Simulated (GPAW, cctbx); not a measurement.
# What do these deviations say about the bonding?

TiAs, P6_3/mmc (no. 194), a = 3.6631 Å, b = 3.6631 Å, c = 6.1238 Å, α = 90.00°, β = 90.00°, γ = 120.00°.

```csv
atom,mult.,x,y,z
As1,2,1/3,2/3,1/4
Ti1,2,0,0,0
```

The structure was built from the NiAs structure type, with a starting volume within about 10 % of a database entry's, and then relaxed; it need not be the stable form.

Absolute values of the static structure factors of the conventional cell from DFT (PBE, GPAW) against free spherical atoms, in electrons:

```
hkl  d (Å)  free atoms  crystal
100  3.172        6.72     6.79
002  3.062       21.17    21.50
101  2.817       47.03    47.19
102  2.203       55.58    55.27
110  1.832       74.94    74.79
103  1.717       39.78    39.62
200  1.586        3.39     3.35
112  1.572       18.77    18.70
201  1.536       37.89    37.65
004  1.531       68.71    68.52
```

**Question.** Which way does charge move, and which reflections show it best?

Project each element's phase sum on the total phase. At low angle |F| should rise if density moves to atoms that scatter in phase and fall if it moves to atoms that scatter against it.

| hkl | As in phase | Ti in phase | change (e) | (%) |
| --- | --- | --- | --- | --- |
| 100 | -1.0 | +2.0 | +0.07 | +1.1 |
| 002 | +2.0 | -2.0 | +0.33 | +1.6 |
| 101 | +1.7 | 0.0 | +0.16 | +0.3 |
| 102 | +1.0 | +2.0 | -0.31 | -0.6 |
| 110 | +2.0 | +2.0 | -0.15 | -0.2 |
| 103 | +1.7 | 0.0 | -0.16 | -0.4 |
| 200 | -1.0 | +2.0 | -0.04 | -1.1 |
| 112 | +2.0 | -2.0 | -0.08 | -0.4 |

Low-angle reflections that set elements apart and change by more than 0.05 e: 100, 002, 101 and 103. The real-space density gives Voronoi charges As -0.12, Ti +0.12 e. The signs that these charges predict hold for 002 and 101 and fail for 100 and 103, so the simple rule can't give the direction here. The reflections see the density near the nuclei and the atoms' change of size and shape; Voronoi cells count what crosses the midplanes.

Wall times of the underlying runs (TiAs), on shared hosts:

| program | run | level | atoms | k-mesh | cutoff | hardware | wall time |
| --- | --- | --- | --- | --- | --- | --- | --- |
| GPAW | relaxation | PBE | 4 | 6×6×4 | 570 eV | 4 MPI ranks of Arm Neoverse V2 | 61 s |
| GPAW | SCF and density | PBE | 4 | 7×7×4 | 450 eV | 4 MPI ranks of Arm Neoverse V2 | 8.6 s |
| cctbx | structure factors | – | – | – | – | 1 thread of Arm Neoverse V2 | 0.24 s |

Each time is that of one step. Some steps read the files of earlier runs, which need not all be listed here.

[Outputs are excerpts: Python notices, other lines and further rows are left out; steps that failed or that the build refused (PBEsol, TPSS) are not shown.]

[Logs are printed without paths, hosts, clocks, repeated set-up lines and the standing remarks that a program may print on its own settings, such as how far it seeks lower states.]
